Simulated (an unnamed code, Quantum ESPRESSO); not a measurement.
# SiC (Moissanite): Raman and infrared activity, part 2 of 3

Which lines does SiC (Moissanite) show in Raman and infrared spectra?

Quantum ESPRESSO 8.0 development, patched; DFT LDA, scalar-relativistic, plane waves, PseudoDojo norm-conserving pseudopotentials.

So far. Step 2 (A probe with smearing): A gap of 2.2 eV opens on this mesh, so the crystal is taken as an insulator; the start stands at -4.5 GPa. Step 4 (Self-consistent run for the response): The cell stands at -0.023 GPa, close enough for phonons. The relaxed cell has a = 3.054, c = 5.012 Å (conventional setting).

**5. Zone-centre response**

At q = 0 one unit cell holds all displacements; symmetry groups them into irreducible representations that are solved one by one. The response to a field gives ε∞ and the Born charges, which polar modes need. Third-order response adds the Raman tensors.

ph.in

```
phonons
&INPUTPH
  prefix = 'x'
  outdir = './tmp'
  fildyn = 'g.dyn'
  tr2_ph = 1.0d-18
  epsil  = .true.
  lraman = .true.
  elop   = .true.
/
0.000000000000 0.000000000000 0.000000000000
```

Run with:

```bash
$ OMP_NUM_THREADS=1 mpirun -n 8 ph.x -nk 8 -in ph.in > ph.out
```

Log:

```text
[banners, grids, parts of the stress and lines that vanish by symmetry left out]
[banner, memory and clock lines left out]
Program PHONON v.8.0dev

[...]
(   1q-points):
[...]
Exchange-correlation= PW
                           (   1   4   0   0   0   0   0)
[...]
kinetic-energy cut-off    =      82.0000  Ry
     charge density cut-off    =     328.0000  Ry
     convergence threshold     =      1.0E-18
[...]
Exchange-correlation= PW
                           (   1   4   0   0   0   0   0)
[...]
q = (   0.0000000   0.0000000   0.0000000 )
     13 Sym.Ops. (with q -> -q+G )
     G cutoff =  276.6882  (  27367 G-vectors)     FFT grid: ( 36, 36, 60)
     number of k points=    76
[...]
Mode symmetry, C_6v (6mm)  point group:
[...]
Dielectric constant
[...]
End of electric fields calculation
          Dielectric constant in cartesian axis
          (       6.842837689       0.000000000       0.000000000 )
          (       0.000000000       6.842837689       0.000000000 )
          (       0.000000000       0.000000000       7.192670077 )
          Effective charges (d Force / dE) in cartesian axis without acoustic sum rule applied (asr)
           atom    1  Si    Mean Z*:        2.75086
      Ex  (        2.68471        0.00000       -0.00000 )
      Ey  (       -0.00000        2.68471       -0.00000 )
      Ez  (        0.00000        0.00000        2.88315 )
           atom    2  Si    Mean Z*:        2.75086
      Ex  (        2.68471       -0.00000        0.00000 )
      Ey  (        0.00000        2.68471        0.00000 )
      Ez  (        0.00000        0.00000        2.88315 )
           atom    3  C     Mean Z*:       -2.75149
      Ex  (       -2.68570        0.00000        0.00000 )
      Ey  (        0.00000       -2.68570        0.00000 )
      Ez  (        0.00000       -0.00000       -2.88307 )
           atom    4  C     Mean Z*:       -2.75149
      Ex  (       -2.68570        0.00000        0.00000 )
      Ey  (        0.00000       -2.68570        0.00000 )
      Ez  (        0.00000       -0.00000       -2.88307 )
          Effective charges Sum: Mean:       -0.00126
[...]
Effective charges (d Force / dE) in cartesian axis with asr applied:
           atom    1  Si    Mean Z*:        2.75118
[...]
atom    2  Si    Mean Z*:        2.75118
[...]
atom    3  C     Mean Z*:       -2.75118
[...]
atom    4  C     Mean Z*:       -2.75118
[...]
Dielectric constant from finite-differences
          (       6.842793797      -0.000000000       0.000000000 )
          (      -0.000000000       6.842793797      -0.000000000 )
          (       0.000000000      -0.000000000       7.192505467 )
[...]
(       0.000000000       0.000000000      -8.838415926 )
          (       0.000000000       0.000000000      -0.000000000 )
          (      -8.838415926      -0.000000000       0.000000000 )
          (       0.000000000       0.000000000      -0.000000000 )
          (       0.000000000       0.000000000      -8.838415926 )
          (      -0.000000000      -8.838415926      -0.000000000 )
          (      -8.838415926      -0.000000000       0.000000000 )
          (      -0.000000000      -8.838415926      -0.000000000 )
[...]
(       0.000000000       0.250630669      -0.214201087 )
          (      -0.000000000      -0.214201087      -0.000000000 )
          (      -0.307833676      -0.000000000       0.000000000 )
          (      -0.000000000      -0.307833676       0.000000000 )
          (       0.000000000       0.000000000       0.662655609 )
[...]
Representation #   1 mode #   1
[...]
End of self-consistent calculation
     Convergence has been achieved
     Representation #   2 mode #   2
[...]
End of self-consistent calculation
     Convergence has been achieved
     Representation #   3 mode #   3
[...]
End of self-consistent calculation
     Convergence has been achieved
     Representation #   4 mode #   4
[...]
End of self-consistent calculation
     Convergence has been achieved
     Representation #   5 modes #   5   6
[...]
End of self-consistent calculation
     Convergence has been achieved
     Representation #   6 modes #   7   8
[...]
End of self-consistent calculation
     Convergence has been achieved
     Representation #   7 modes #   9  10
[...]
End of self-consistent calculation
     Convergence has been achieved
     Representation #   8 modes #  11  12
[...]
End of self-consistent calculation
     Convergence has been achieved
[...]
Dielectric constant in cartesian axis
          (       6.842837689       0.000000000       0.000000000 )
          (       0.000000000       6.842837689       0.000000000 )
          (       0.000000000       0.000000000       7.192670077 )
          Effective charges (d Force / dE) in cartesian axis without acoustic sum rule applied (asr)
           atom    1  Si    Mean Z*:        2.75086
      Ex  (        2.68471        0.00000       -0.00000 )
      Ey  (       -0.00000        2.68471       -0.00000 )
      Ez  (        0.00000        0.00000        2.88315 )
           atom    2  Si    Mean Z*:        2.75086
      Ex  (        2.68471       -0.00000        0.00000 )
      Ey  (        0.00000        2.68471        0.00000 )
      Ez  (        0.00000        0.00000        2.88315 )
           atom    3  C     Mean Z*:       -2.75149
      Ex  (       -2.68570        0.00000        0.00000 )
      Ey  (        0.00000       -2.68570        0.00000 )
      Ez  (        0.00000       -0.00000       -2.88307 )
           atom    4  C     Mean Z*:       -2.75149
      Ex  (       -2.68570        0.00000        0.00000 )
      Ey  (        0.00000       -2.68570        0.00000 )
      Ez  (        0.00000       -0.00000       -2.88307 )
          Effective charges Sum: Mean:       -0.00126
[...]
Effective charges (d Force / dE) in cartesian axis with asr applied:
           atom    1  Si    Mean Z*:        2.75118
[...]
atom    2  Si    Mean Z*:        2.75118
[...]
atom    3  C     Mean Z*:       -2.75118
[...]
atom    4  C     Mean Z*:       -2.75118
[...]
q = (    0.000000000   0.000000000   0.000000000 )
[...]
freq (    1) =      -0.013907 [THz] =      -0.463899 [cm-1]
     freq (    2) =      -0.013714 [THz] =      -0.457466 [cm-1]
     freq (    3) =      -0.013714 [THz] =      -0.457466 [cm-1]
     freq (    4) =       7.765089 [THz] =     259.015497 [cm-1]
     freq (    5) =       7.765089 [THz] =     259.015497 [cm-1]
     freq (    6) =      17.961781 [THz] =     599.140529 [cm-1]
     freq (    7) =      23.042320 [THz] =     768.609056 [cm-1]
     freq (    8) =      23.042320 [THz] =     768.609056 [cm-1]
     freq (    9) =      23.137045 [THz] =     771.768755 [cm-1]
     freq (   10) =      24.035638 [THz] =     801.742583 [cm-1]
     freq (   11) =      24.035638 [THz] =     801.742583 [cm-1]
     freq (   12) =      25.285017 [THz] =     843.417375 [cm-1]
[...]
Mode symmetry, C_6v (6mm)  point group:
     freq (   1-   1) =         -0.5  [cm-1]   --> A_1             I+R
     freq (   2-   3) =         -0.5  [cm-1]   --> E_1             I+R
     freq (   4-   5) =        259.0  [cm-1]   --> E_2             R
     freq (   6-   6) =        599.1  [cm-1]   --> B_1
     freq (   7-   8) =        768.6  [cm-1]   --> E_2             R
     freq (   9-   9) =        771.8  [cm-1]   --> A_1             I+R
     freq (  10-  11) =        801.7  [cm-1]   --> E_1             I+R
     freq (  12-  12) =        843.4  [cm-1]   --> B_1
```

Numbers from this step:

| Property | Result |
| --- | --- |
| miss of the charge sum rule | 0.001980 e |
| largest acoustic frequency at the zone centre before the sum rule | -0.46 cm⁻¹ |
| highest optical zone-centre mode (no LO-TO term) | 843.4 cm⁻¹ |
| lowest optical zone-centre mode | 259.0 cm⁻¹ |
| mean high-frequency dielectric constant | 6.959 |
| largest Born charge in size (third of the trace) | 2.752 e |

Born charge (rows field, columns displacement), before the sum rule (e), principal values of the symmetric part by kind of site:

```tsv
atom	atoms with these values	low	middle	high	mean
Si1	2	2.68	2.68	2.88	2.75
C3	2	-2.88	-2.69	-2.69	-2.75
```

In full for Si1:

```
2.68 0.00 0.00
0.00 2.68 0.00
0.00 0.00 2.88
```

High-frequency dielectric tensor:

```
6.84 0.00 0.00
0.00 6.84 0.00
0.00 0.00 7.19
```

The acoustic modes at Γ come out as far as 0.5 cm⁻¹ from zero, where they should vanish, a small numerical error; the Born charges miss their sum rule by 0.0020 e, which is good.

**6. Modes with the sum rule**

A rigid shift of the crystal must cost nothing, but grids and finite bases break this; the acoustic sum rule is imposed before the matrix is diagonalised again. With Born charges the intensities follow, and the static dielectric tensor.

dynmat.in

```
&INPUT
  fildyn = 'g.dyn'
  asr    = 'crystal'
  fileig = 'dynmat.eig'
  lperm  = .true.
/
```

Run with:

```bash
$ dynmat.x -in dynmat.in > dynmat.out
```

Log:

```text
[banner, memory and clock lines left out]
Program DYNMAT v.8.0dev

     Reading Dynamical Matrix from file g.dyn
     ...Force constants read
     ...epsilon and Z* read
     ...Raman cross sections read
     Acoustic Sum Rule: || Z*(ASR) - Z*(orig)|| =    1.400811E-03
     Acoustic Sum Rule: ||dyn(ASR) - dyn(orig)||=    6.099180E-07
     A direction for q was not specified:TO-LO splitting will be absent

     Polarizability (A^3 units)
     multiply by 0.334842 for Clausius-Mossotti correction (not under assume_isolated = 'mt')
        18.820312    0.000000    0.000000
         0.000000   18.820312    0.000000
         0.000000    0.000000   19.947153

     IR activities are in (D/A)^2/amu units
     Raman activities are in A^4/amu units
     multiply Raman by 0.012571 for Clausius-Mossotti correction (not under assume_isolated = 'mt')

# mode   [cm-1]    [THz]      IR          Raman   depol.fact
    1     -0.00   -0.0000    0.0000         0.0000    0.1500
    2     -0.00   -0.0000    0.0000         0.0000    0.2377
    3      0.00    0.0000    0.0000         0.0000    0.7494
    4    259.02    7.7651    0.0000         0.0770    0.7500
    5    259.02    7.7651    0.0000         0.0770    0.7500
    6    599.14   17.9618    0.0000         0.0000    0.7499
    7    768.61   23.0423    0.0000         9.9675    0.7500
    8    768.61   23.0423    0.0000         9.9675    0.7500
    9    771.77   23.1370   45.5899        58.1754    0.7478
   10    801.74   24.0356   39.5459         8.4880    0.7500
   11    801.74   24.0356   39.5459         8.4880    0.7500
   12    843.42   25.2850    0.0000         0.0000    0.7482

Electronic dielectric permittivity tensor (relative, adimensional)
         6.842838    0.000000    0.000000
         0.000000    6.842838    0.000000
         0.000000    0.000000    7.192670

 ... with zone-center polar mode contributions
        10.084535    0.000000    0.000000
         0.000000   10.084535   -0.000000
         0.000000   -0.000000   11.225729

)
[end of the log left out, with the tail of the file of modes that dynmat.x writes under the same name]
```

Read from the output:

| Property | Result |
| --- | --- |
| mean static dielectric constant | 10.46 |

Unit eigenvectors of the mass-weighted matrix after the sum rule; no LO-TO term. The modes at Γ (shares of kinetic energy by element, %):

```tsv
mode	frequency (cm⁻¹)	symmetry	Si %	C %
1	0.0	acoustic	70	30
2	0.0	acoustic	70	30
3	0.0	acoustic	70	30
4	259.0	E2	74	26
5	259.0	E2	74	26
6	599.1	B1	100	0
7	768.6	E2	26	74
8	768.6	E2	26	74
9	771.8	A1	30	70
10	801.7	E1	30	70
11	801.7	E1	30	70
12	843.4	B1	0	100
```

Displacements in mode 5 (259.0 cm⁻¹), the largest set to 1:
```
Si1 -0.57  1.00  0.00
Si2  0.57 -1.00  0.00
C3   0.52 -0.91  0.00
C4  -0.52  0.91  0.00
```

Displacements in mode 11 (801.7 cm⁻¹), the largest set to 1:
```
Si1  0.26 -0.43  0.00
Si2  0.26 -0.43  0.00
C3  -0.61  1.00  0.00
C4  -0.61  1.00  0.00
```

Degenerate modes summed, no LO-TO term. Lines of the infrared spectrum (strongest = 100):

```tsv
position (cm⁻¹)	lines merged	label	IR intensity, relative
259	2	E2	0.0
599	1	B1	0.0
769	2	E2	0.0
772	1	A1	58
802	2	E1	100
843	1	B1	0.0
```

Degenerate modes summed. Raman lines, with heights relative to the strongest:

```tsv
position (cm⁻¹)	lines merged	label	Raman activity, relative
259	2	E2	0.3
599	1	B1	0.0
769	2	E2	34
772	1	A1	100
802	2	E1	29
843	1	B1	0.0
```

Static dielectric tensor (ions relaxed, fixed cell):

```
10.08  0.00  0.00
 0.00 10.08  0.00
 0.00  0.00 11.23
```

The rule moves no optical mode by more than 0.1 cm⁻¹.

**7. Sum rules set otherwise (asr simple)**

The rule can be imposed in more than one way; the choices should agree where the raw error is small.

dynmat.in

```
&INPUT
  fildyn = 'g.dyn'
  asr    = 'simple'
  fileig = 'dynmat.eig'
  lperm  = .true.
/
```

Run with:

```bash
$ dynmat.x -in dynmat.in > dynmat.out
```

Log:

```text
[banner, memory and clock lines left out]
Program DYNMAT v.8.0dev

     Reading Dynamical Matrix from file g.dyn
     ...Force constants read
     ...epsilon and Z* read
     ...Raman cross sections read
     A direction for q was not specified:TO-LO splitting will be absent

     Polarizability (A^3 units)
     multiply by 0.334842 for Clausius-Mossotti correction (not under assume_isolated = 'mt')
        18.820312    0.000000    0.000000
         0.000000   18.820312    0.000000
         0.000000    0.000000   19.947153

     IR activities are in (D/A)^2/amu units
     Raman activities are in A^4/amu units
     multiply Raman by 0.012571 for Clausius-Mossotti correction (not under assume_isolated = 'mt')

# mode   [cm-1]    [THz]      IR          Raman   depol.fact
    1     -0.00   -0.0000    0.0000         0.0000    0.4922
    2      0.00    0.0000    0.0000         0.0000    0.1449
    3      0.00    0.0000    0.0000         0.0000    0.7495
    4    259.02    7.7651    0.0000         0.0770    0.7500
    5    259.02    7.7651    0.0000         0.0770    0.7500
    6    599.14   17.9618    0.0000         0.0000    0.7491
    7    768.61   23.0423    0.0000         9.9675    0.7500
    8    768.61   23.0423    0.0000         9.9675    0.7500
    9    771.77   23.1371   45.5899        58.1754    0.7478
   10    801.74   24.0356   39.5459         8.4880    0.7500
   11    801.74   24.0356   39.5459         8.4880    0.7500
   12    843.42   25.2850    0.0000         0.0000    0.7500

Electronic dielectric permittivity tensor (relative, adimensional)
         6.842838    0.000000    0.000000
         0.000000    6.842838    0.000000
         0.000000    0.000000    7.192670

 ... with zone-center polar mode contributions
        10.084533    0.000000    0.000000
         0.000000   10.084533    0.000000
         0.000000    0.000000   11.225728

[end of the log left out, with the tail of the file of modes that dynmat.x writes under the same name]
```

Zone-centre frequencies as printed; negative means imaginary. Modes:

```tsv
mode	frequency (cm⁻¹)
1	0
2	0
3	0
4	259
5	259
6	599.1
7	768.6
8	768.6
9	771.8
10	801.7
11	801.7
12	843.4
```

Against the first rule no mode moves by more than 0.1 cm⁻¹.

**8. Sum rules set otherwise: a sum rule for molecules or wires on a crystal**

This rule also removes rotations, which suits molecules and not a crystal; it is tried to see the harm.

dynmat.in

```
&INPUT
  fildyn = 'g.dyn'
  asr    = 'zero-dim'
  fileig = 'dynmat.eig'
  lperm  = .true.
/
```

Run with:

```bash
$ dynmat.x -in dynmat.in > dynmat.out
```

Log:

```text
[banner, memory and clock lines left out]
Program DYNMAT v.8.0dev

     Reading Dynamical Matrix from file g.dyn
     ...Force constants read
     ...epsilon and Z* read
     ...Raman cross sections read
     Warning: this looks like a crystal, not a molecule in a box: use asr = 'crystal'
     Acoustic Sum Rule: || Z*(ASR) - Z*(orig)|| =    1.400811E-03
     Acoustic Sum Rule: ||dyn(ASR) - dyn(orig)||=    1.342482E+00
     Message from routine dynmat:
     WARNING: the charges keep any dipole. Ignore the strengths of the modes set to zero; with q typed a rigid rotation may get a frequency
     A direction for q was not specified:TO-LO splitting will be absent

     Polarizability (A^3 units)
     multiply by 0.334842 for Clausius-Mossotti correction (not under assume_isolated = 'mt')
        18.820312    0.000000    0.000000
         0.000000   18.820312    0.000000
         0.000000    0.000000   19.947153

     IR activities are in (D/A)^2/amu units
     Raman activities are in A^4/amu units
     multiply Raman by 0.012571 for Clausius-Mossotti correction (not under assume_isolated = 'mt')

# mode   [cm-1]    [THz]      IR          Raman   depol.fact
    1     -0.00   -0.0000    6.3300         5.7972    0.7500
    2     -0.00   -0.0000   23.7080         5.6796    0.7500
    3     -0.00   -0.0000    0.8452         1.0237    0.7500
    4     -0.00   -0.0000    2.6542         4.1692    0.7500
    5      0.00    0.0000    0.7921         1.1260    0.7500
    6      0.00    0.0000   14.7381         3.8658    0.7500
    7    270.91    8.1217    0.9813         1.0535    0.7500
    8    284.55    8.5307    0.0000         2.6633    0.7500
    9    624.68   18.7274    2.1985         1.7338    0.7500
   10    771.77   23.1370   45.5899        58.1754    0.7478
   11    789.10   23.6565   23.3302         8.9150    0.7500
   12    838.16   25.1274    3.5143         1.0380    0.7500

Electronic dielectric permittivity tensor (relative, adimensional)
         6.842838    0.000000    0.000000
         0.000000    6.842838    0.000000
         0.000000    0.000000    7.192670

 ... with zone-center polar mode contributions
         9.272211   -1.402599   -0.000000
        -1.402599    7.652629    0.000000
        -0.000000    0.000000   11.225729

[end of the log left out, with the tail of the file of modes that dynmat.x writes under the same name]
```

The program raised no error, yet the settings are not those of a careful run.

The fault: a sum rule for molecules or wires on a crystal; 3 optical modes are projected out to zero frequency, as if they were rotations, and the static dielectric tensor is spoilt.

For a crystal the rule has to be 'simple' or 'crystal'.

Zone-centre frequencies as printed; negative means imaginary. Modes:

```tsv
mode	frequency (cm⁻¹)
1	0
2	0
3	0
4	0
5	0
6	0
7	270.9
8	284.6
9	624.7
10	771.8
11	789.1
12	838.2
```

**9. The LO-TO splitting (1 0 0)**

A longitudinal polar mode sets up a macroscopic field that stiffens it; the term hangs on the direction from which q goes to zero.

dynmat.in

```
&INPUT
  fildyn = 'g.dyn'
  asr    = 'crystal'
  fileig = 'dynmat.eig'
  q(1)   = 1.0
  q(2)   = 0.0
  q(3)   = 0.0
/
```

Run with:

```bash
$ dynmat.x -in dynmat.in > dynmat.out
```

Log:

```text
[banner, memory and clock lines left out]
Program DYNMAT v.8.0dev

     Reading Dynamical Matrix from file g.dyn
     ...Force constants read
     ...epsilon and Z* read
     ...Raman cross sections read
     Acoustic Sum Rule: || Z*(ASR) - Z*(orig)|| =    1.400811E-03
     Acoustic Sum Rule: ||dyn(ASR) - dyn(orig)||=    6.099180E-07

     Polarizability (A^3 units)
     multiply by 0.334842 for Clausius-Mossotti correction (not under assume_isolated = 'mt')
        18.820312    0.000000    0.000000
         0.000000   18.820312    0.000000
         0.000000    0.000000   19.947153

     IR activities are in (D/A)^2/amu units
     Raman activities are in A^4/amu units
     multiply Raman by 0.012571 for Clausius-Mossotti correction (not under assume_isolated = 'mt')

# mode   [cm-1]    [THz]      IR          Raman   depol.fact
    1     -0.00   -0.0000    0.0000         0.0000    0.7308
    2     -0.00   -0.0000    0.0000         0.0000    0.7500
    3      0.00    0.0000    0.0000         0.0000    0.1441
    4    259.02    7.7651    0.0000         0.0770    0.7500
    5    259.02    7.7651    0.0000         0.0770    0.7500
    6    599.14   17.9618    0.0000         0.0000    0.7487
    7    768.61   23.0423    0.0000         9.9675    0.7500
    8    768.61   23.0423    0.0000         9.9675    0.7500
    9    771.77   23.1370   45.5899        58.1754    0.7478
   10    801.74   24.0356   39.5459         8.4880    0.7500
   11    843.42   25.2850    0.0000         0.0000    0.7492
   12    973.30   29.1787   39.5459         8.4880    0.7500

[end of the log left out, with the tail of the file of modes that dynmat.x writes under the same name]
```

Read from the output:

* highest mode moved by the LO-TO term: 973.3 cm⁻¹

Zone-centre frequencies as printed; negative means imaginary. Modes:

```tsv
mode	frequency (cm⁻¹)
1	0
2	0
3	0
4	259
5	259
6	599.1
7	768.6
8	768.6
9	771.8
10	801.7
11	843.4
12	973.3
```

The field moves one mode, from 802 to 973 cm⁻¹; the others stay.

(Continued in part 3 of 3.)

[Host names and launcher messages were left out of these logs when they were recorded.]

[Logs are printed without paths, hosts, clocks, repeated set-up lines and the standing remarks that a program may print on its own settings, such as how far it seeks lower states.]

[Hosts, paths, dates, database ids (printed as entryN), source tags and the programs' standing remarks are cut or masked in the printed files.]
